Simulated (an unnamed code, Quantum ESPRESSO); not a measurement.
# From contact to tunnelling: vacuum gaps between two Pb(111) faces, part 2 of 5

Wanted: T at the Fermi level along a series, and its decay constant, for vacuum gaps between two Pb(111) faces.

Quantum ESPRESSO 7.5; plane-wave DFT, PBE, GBRV ultrasoft pseudopotentials; cross-check by the unnamed code with PAW datasets.

So far. Step 2 (SCF with pw.x, 5 Å): The run needed 9 iterations to bring the estimated error under 1e-07 Ry; the largest force on any atom, held or free, is 0.21 eV/Å.

**3. The open system, 5 Å**

Level of this step: transmission by pwcond, lead and junction from one cell; plane-wave DFT, PBE, GBRV ultrasoft pseudopotentials (Quantum ESPRESSO).

prefixt takes both regions from one run: the lead from 0 to bdl, the scattering region from bdl to bds (units of alat). ikind = 1 puts the same lead on both sides. The program's T_tot counts both spins in a run without spin; the tables below give T per spin.

Contents of j0.cond.in:

```
&inputcond
  outdir = './out'
  prefixt = 'j0.scf'
  tran_file = 'j0.cond.dat'
  bdl = 2.4494897422
  bds = 10.3872412780
  ikind = 1
  ewind = 4.0
  epsproj = 1e-05
  nz1 = 7
  energy0 = 0.4
  denergy = -0.4
/
10
  0.00000000 0.00000000 0.01562500
  0.00000000 0.12500000 0.09375000
  0.00000000 0.25000000 0.09375000
  0.00000000 0.37500000 0.09375000
  0.00000000 0.50000000 0.04687500
  0.12500000 0.25000000 0.09375000
  0.12500000 0.37500000 0.18750000
  0.12500000 0.50000000 0.18750000
  0.25000000 0.50000000 0.09375000
  0.25000000 0.62500000 0.09375000
3
```

Started as:

```bash
OMP_NUM_THREADS=1 mpirun -n 4 pwcond.x -in j0.cond.in > j0.cond.out
```

The log of the run:

```text
[banner, memory and clock lines left out]
Program PWCOND v.7.5 starts

          URL

     ./out/j0.scf.save/

     IMPORTANT: XC functional enforced from input :
     Exchange-correlation= PBE
                           (   1   4   3   4   0   0   0)
     Any further DFT definition will be discarded
     Please, verify this is what you really want

     Check: negative core charge=   -0.000009

     negative rho (up, down):  1.947E-01 0.000E+00
     Reading collected, re-writing distributed wavefunctions

===== INPUT FILE containing all the regions =====

     GEOMETRY:

     lattice parameter (alat)  =       6.7213  a.u.
     the volume                =    2731.4070 (a.u.)^3
     the cross section         =      39.1232 (a.u.)^2
     l of the unit cell        =      10.3872 (alat)
     number of atoms/cell      =           12
     number of atomic types    =            1

     crystal axes: (cart. coord. in units of alat)
               a(1) = (  1.0000  0.0000  0.0000 )
               a(2) = (  0.5000  0.8660  0.0000 )
               a(3) = (  0.0000  0.0000 10.3872 )

   Cartesian axes

     site n.     atom                  positions (alat units)
          1        Pb     tau(  1)=(  0.0000  0.0000 10.3872  )
          2        Pb     tau(  2)=(  0.5000  0.2887  0.8165  )
          3        Pb     tau(  3)=(  1.0000  0.5774  1.6330  )
          4        Pb     tau(  4)=(  0.0000  0.0000  2.4495  )
          5        Pb     tau(  5)=(  0.5000  0.2887  3.2660  )
          6        Pb     tau(  6)=(  1.0000  0.5774  4.0825  )
          7        Pb     tau(  7)=(  0.0000  0.0000  5.4883  )
          8        Pb     tau(  8)=(  0.5000  0.2887  6.3048  )
          9        Pb     tau(  9)=(  1.0000  0.5774  7.1213  )
         10        Pb     tau( 10)=(  0.0000  0.0000  7.9378  )
         11        Pb     tau( 11)=(  0.5000  0.2887  8.7542  )
         12        Pb     tau( 12)=(  1.0000  0.5774  9.5707  )

     nr1s                      =           27
     nr2s                      =           27
     nr3s                      =          288
     nr1sx                     =           27
     nr2sx                     =           27
     nr3sx                     =          288
     nr1                       =           32
     nr2                       =           32
     nr3                       =          320
     nr1x                      =           32
     nr2x                      =           32
     nr3x                      =          320

 _______________________________
  Radii of nonlocal spheres:

     type       ibeta     ang. mom.          radius (alat units)
       Pb         1         0                    0.3458
       Pb         2         0                    0.3458
       Pb         3         1                    0.3458
       Pb         4         1                    0.3458
       Pb         5         2                    0.3458
       Pb         6         2                    0.3458
----- General information -----

--- T calc. with identical leads (ikind=1) ---

     nrx                       =           27
     nry                       =           27
     nz1                       =            7

     energy0               =         4.0E-01
     denergy               =        -4.0E-01
     nenergy               =          3
     ecut2d                =         4.0E+01
     ewind                 =         4.0E+00
     epsproj               =         1.0E-05

     number of k_|| points=   10
                       cryst. coord.
        k(    1) = (   0.0000000   0.0000000), wk =   0.0156250
        k(    2) = (   0.0000000   0.1250000), wk =   0.0937500
        k(    3) = (   0.0000000   0.2500000), wk =   0.0937500
        k(    4) = (   0.0000000   0.3750000), wk =   0.0937500
        k(    5) = (   0.0000000   0.5000000), wk =   0.0468750
        k(    6) = (   0.1250000   0.2500000), wk =   0.0937500
        k(    7) = (   0.1250000   0.3750000), wk =   0.1875000
        k(    8) = (   0.1250000   0.5000000), wk =   0.1875000
        k(    9) = (   0.2500000   0.5000000), wk =   0.0937500
        k(   10) = (   0.2500000   0.6250000), wk =   0.0937500
----- Information about left/right lead -----

     nocros                   =           18
     noins                    =           36
     norb                     =           72
     norbf                    =          180
     nrz                      =           68

      iorb      type   ibeta   ang. mom.   m       position (alat)
        1        1       1        0        1   taunew(   1)=(  0.0000  0.0000  0.0000)
        2        1       2        0        1   taunew(   2)=(  0.0000  0.0000  0.0000)
        3        1       3        1        1   taunew(   3)=(  0.0000  0.0000  0.0000)
        4        1       3        1        2   taunew(   4)=(  0.0000  0.0000  0.0000)
        5        1       3        1        3   taunew(   5)=(  0.0000  0.0000  0.0000)
        6        1       4        1        1   taunew(   6)=(  0.0000  0.0000  0.0000)
        7        1       4        1        2   taunew(   7)=(  0.0000  0.0000  0.0000)
        8        1       4        1        3   taunew(   8)=(  0.0000  0.0000  0.0000)
        9        1       5        2        1   taunew(   9)=(  0.0000  0.0000  0.0000)
       10        1       5        2        2   taunew(  10)=(  0.0000  0.0000  0.0000)
       11        1       5        2        3   taunew(  11)=(  0.0000  0.0000  0.0000)
       12        1       5        2        4   taunew(  12)=(  0.0000  0.0000  0.0000)
       13        1       5        2        5   taunew(  13)=(  0.0000  0.0000  0.0000)
       14        1       6        2        1   taunew(  14)=(  0.0000  0.0000  0.0000)
       15        1       6        2        2   taunew(  15)=(  0.0000  0.0000  0.0000)
       16        1       6        2        3   taunew(  16)=(  0.0000  0.0000  0.0000)
       17        1       6        2        4   taunew(  17)=(  0.0000  0.0000  0.0000)
       18        1       6        2        5   taunew(  18)=(  0.0000  0.0000  0.0000)
       19        1       1        0        1   taunew(  19)=(  0.5000  0.2887  0.8165)
       20        1       2        0        1   taunew(  20)=(  0.5000  0.2887  0.8165)
       21        1       3        1        1   taunew(  21)=(  0.5000  0.2887  0.8165)
       22        1       3        1        2   taunew(  22)=(  0.5000  0.2887  0.8165)
       23        1       3        1        3   taunew(  23)=(  0.5000  0.2887  0.8165)
       24        1       4        1        1   taunew(  24)=(  0.5000  0.2887  0.8165)
       25        1       4        1        2   taunew(  25)=(  0.5000  0.2887  0.8165)
[...]
139        1       5        2        5   taunew( 139)=(  0.5000  0.2887  6.3048)
      140        1       6        2        1   taunew( 140)=(  0.5000  0.2887  6.3048)
      141        1       6        2        2   taunew( 141)=(  0.5000  0.2887  6.3048)
      142        1       6        2        3   taunew( 142)=(  0.5000  0.2887  6.3048)
      143        1       6        2        4   taunew( 143)=(  0.5000  0.2887  6.3048)
      144        1       6        2        5   taunew( 144)=(  0.5000  0.2887  6.3048)
      145        1       1        0        1   taunew( 145)=(  1.0000  0.5774  7.1213)
      146        1       2        0        1   taunew( 146)=(  1.0000  0.5774  7.1213)
      147        1       3        1        1   taunew( 147)=(  1.0000  0.5774  7.1213)
      148        1       3        1        2   taunew( 148)=(  1.0000  0.5774  7.1213)
      149        1       3        1        3   taunew( 149)=(  1.0000  0.5774  7.1213)
      150        1       4        1        1   taunew( 150)=(  1.0000  0.5774  7.1213)
      151        1       4        1        2   taunew( 151)=(  1.0000  0.5774  7.1213)
      152        1       4        1        3   taunew( 152)=(  1.0000  0.5774  7.1213)
      153        1       5        2        1   taunew( 153)=(  1.0000  0.5774  7.1213)
      154        1       5        2        2   taunew( 154)=(  1.0000  0.5774  7.1213)
      155        1       5        2        3   taunew( 155)=(  1.0000  0.5774  7.1213)
      156        1       5        2        4   taunew( 156)=(  1.0000  0.5774  7.1213)
      157        1       5        2        5   taunew( 157)=(  1.0000  0.5774  7.1213)
      158        1       6        2        1   taunew( 158)=(  1.0000  0.5774  7.1213)
      159        1       6        2        2   taunew( 159)=(  1.0000  0.5774  7.1213)
      160        1       6        2        3   taunew( 160)=(  1.0000  0.5774  7.1213)
      161        1       6        2        4   taunew( 161)=(  1.0000  0.5774  7.1213)
      162        1       6        2        5   taunew( 162)=(  1.0000  0.5774  7.1213)
      163        1       1        0        1   taunew( 163)=(  0.0000  0.0000  7.9378)
      164        1       2        0        1   taunew( 164)=(  0.0000  0.0000  7.9378)
      165        1       3        1        1   taunew( 165)=(  0.0000  0.0000  7.9378)
      166        1       3        1        2   taunew( 166)=(  0.0000  0.0000  7.9378)
      167        1       3        1        3   taunew( 167)=(  0.0000  0.0000  7.9378)
      168        1       4        1        1   taunew( 168)=(  0.0000  0.0000  7.9378)
      169        1       4        1        2   taunew( 169)=(  0.0000  0.0000  7.9378)
      170        1       4        1        3   taunew( 170)=(  0.0000  0.0000  7.9378)
      171        1       5        2        1   taunew( 171)=(  0.0000  0.0000  7.9378)
      172        1       5        2        2   taunew( 172)=(  0.0000  0.0000  7.9378)
      173        1       5        2        3   taunew( 173)=(  0.0000  0.0000  7.9378)
      174        1       5        2        4   taunew( 174)=(  0.0000  0.0000  7.9378)
      175        1       5        2        5   taunew( 175)=(  0.0000  0.0000  7.9378)
      176        1       6        2        1   taunew( 176)=(  0.0000  0.0000  7.9378)
      177        1       6        2        2   taunew( 177)=(  0.0000  0.0000  7.9378)
      178        1       6        2        3   taunew( 178)=(  0.0000  0.0000  7.9378)
      179        1       6        2        4   taunew( 179)=(  0.0000  0.0000  7.9378)
      180        1       6        2        5   taunew( 180)=(  0.0000  0.0000  7.9378)
 ngper, shell number =          121          15
 ngper, n2d =          121         108
---  E-Ef =    0.4000000  k =    0.0000000   0.0000000
---  ie =          1  ik =          1
 Nchannels of the left tip =            1
 Right moving states:
   k1(2pi/a)   k2(2pi/a)   E-Ef (eV)
   0.2278953  -0.0000077   0.4000000
 Left moving states:
   k1(2pi/a)   k2(2pi/a)   E-Ef (eV)
  -0.2278953  -0.0000077   0.4000000

 to transmit
 Band j to band i transmissions and reflections:
    j         i     |T_ij|^2    |R_ij|^2

    1 -->     1     0.40832     0.59168
   Total T_j, R_j =    0.40832  0.59168

E-Ef(ev), T(x2 spins) =    0.4000000   0.8166440
---  E-Ef =    0.0000000  k =    0.0000000   0.0000000
---  ie =          2  ik =          1
 Nchannels of the left tip =            1
 Right moving states:
   k1(2pi/a)   k2(2pi/a)   E-Ef (eV)
   0.1839915  -0.0000076   0.0000000
 Left moving states:
   k1(2pi/a)   k2(2pi/a)   E-Ef (eV)
  -0.1839915  -0.0000076   0.0000000

 to transmit
 Band j to band i transmissions and reflections:
    j         i     |T_ij|^2    |R_ij|^2

    1 -->     1     0.37422     0.62578
   Total T_j, R_j =    0.37422  0.62578

E-Ef(ev), T(x2 spins) =    0.0000000   0.7484402
---  E-Ef =   -0.4000000  k =    0.0000000   0.0000000
---  ie =          3  ik =          1
 Nchannels of the left tip =            1
 Right moving states:
   k1(2pi/a)   k2(2pi/a)   E-Ef (eV)
   0.1390516  -0.0000076  -0.4000000
 Left moving states:
   k1(2pi/a)   k2(2pi/a)   E-Ef (eV)
  -0.1390516  -0.0000076  -0.4000000

 to transmit
 Band j to band i transmissions and reflections:
    j         i     |T_ij|^2    |R_ij|^2

    1 -->     1     0.33957     0.66043
   Total T_j, R_j =    0.33957  0.66043

E-Ef(ev), T(x2 spins) =   -0.4000000   0.6791492
 ngper, shell number =          121          63
 ngper, n2d =          121         108
[... further energies and points left out ...]
---  E-Ef =    0.4000000  k =    0.2500000   0.6250000
---  ie =          1  ik =         10
 Nchannels of the left tip =            1
 Right moving states:
   k1(2pi/a)   k2(2pi/a)   E-Ef (eV)
   0.2116987  -0.0000123   0.4000000
 Left moving states:
   k1(2pi/a)   k2(2pi/a)   E-Ef (eV)
  -0.2116993  -0.0000123   0.4000000

 to transmit
 Band j to band i transmissions and reflections:
    j         i     |T_ij|^2    |R_ij|^2

    1 -->     1     0.04040     0.95960
   Total T_j, R_j =    0.04040  0.95960

E-Ef(ev), T(x2 spins) =    0.4000000   0.0808081
---  E-Ef =    0.0000000  k =    0.2500000   0.6250000
---  ie =          2  ik =         10
 Nchannels of the left tip =            1
 Right moving states:
   k1(2pi/a)   k2(2pi/a)   E-Ef (eV)
   0.1148015  -0.0000124   0.0000000
 Left moving states:
   k1(2pi/a)   k2(2pi/a)   E-Ef (eV)
  -0.1148021  -0.0000124   0.0000000

 to transmit
 Band j to band i transmissions and reflections:
    j         i     |T_ij|^2    |R_ij|^2

    1 -->     1     0.02012     0.97988
   Total T_j, R_j =    0.02012  0.97988

E-Ef(ev), T(x2 spins) =    0.0000000   0.0402342
---  E-Ef =   -0.4000000  k =    0.2500000   0.6250000
---  ie =          3  ik =         10
 Nchannels of the left tip =            3
 Right moving states:
   k1(2pi/a)   k2(2pi/a)   E-Ef (eV)
   0.0103825  -0.0000123  -0.4000000
   0.4236411  -0.0000150  -0.4000000
   0.4773589  -0.0000103  -0.4000000
 Left moving states:
   k1(2pi/a)   k2(2pi/a)   E-Ef (eV)
  -0.0103827  -0.0000123  -0.4000000
  -0.4236343  -0.0000150  -0.4000000
  -0.4773652  -0.0000103  -0.4000000

 to transmit
 Band j to band i transmissions and reflections:
    j         i     |T_ij|^2    |R_ij|^2

    1 -->     1     0.00852     0.58423
    1 -->     2     0.00465     0.22992
    1 -->     3     0.00325     0.16943
   Total T_j, R_j =    0.01642  0.98358

    2 -->     1     0.00462     0.22989
    2 -->     2     0.00483     0.00106
    2 -->     3     0.00112     0.75848
   Total T_j, R_j =    0.01057  0.98943

    3 -->     1     0.00302     0.16946
    3 -->     2     0.00128     0.75845
    3 -->     3     0.00336     0.06443
   Total T_j, R_j =    0.00766  0.99234

E-Ef(ev), T(x2 spins) =   -0.4000000   0.0693010
   T_tot     0.40000      0.49319E+00
   T_tot     0.00000      0.36519E+00
   T_tot    -0.40000      0.31882E+00

Note: The following floating-point exceptions are signalling: IEEE_UNDERFLOW_FLAG
Note: The following floating-point exceptions are signalling: IEEE_UNDERFLOW_FLAG
Note: The following floating-point exceptions are signalling: IEEE_UNDERFLOW_FLAG
Note: The following floating-point exceptions are signalling: IEEE_UNDERFLOW_FLAG
```

Read from the output:

| Quantity | Value |
| --- | --- |
| lead channels at the Fermi level, one spin | 1.234 |
| transmission at the Fermi level, one spin | 0.1826 |
| conductance | 0.1826 G₀ |

Per spin; mean over the k mesh across the current. Table of open channels, zone mean by energy, zero at the Fermi level:

```
energy (eV)  open channels, zone mean
     -0.400                      1.42
      0.000                      1.23
      0.400                      1.52
```

Per spin; mean over the k mesh across the current. The transmission, zone mean by energy, zero at the Fermi level:

```
energy (eV)  transmission, zone mean
     -0.400                    0.159
      0.000                    0.183
      0.400                    0.247
```

At 0.000 eV; k in fractions of b1, b2. Transmission by k point:

```
   k1     k2   weight        t  channels
    0      0  0.01562   0.3742         1
    0  0.125  0.09375   0.3637         1
    0   0.25  0.09375   0.1962         2
    0  0.375  0.09375   0.2274         1
    0    0.5  0.04688        0         0
0.125   0.25  0.09375    0.361         1
0.125  0.375   0.1875   0.2316         2
0.125    0.5   0.1875   0.1079         1
 0.25    0.5  0.09375  0.03779         1
 0.25  0.625  0.09375  0.02012         1
```

(Continued in part 3 of 5.)

[Logs are printed without paths, hosts, clocks, repeated set-up lines and the standing remarks that a program may print on its own settings, such as how far it seeks lower states.]

[Hosts, paths, dates, database ids (printed as entryN), source tags and the programs' standing remarks are cut or masked in the printed files.]

[Maps of the electrostatic potential energy from the unnamed code leave out the sawtooth potential of an applied field or a dipole correction, so their vacuum need not be flat; planar profiles and work functions include it.]
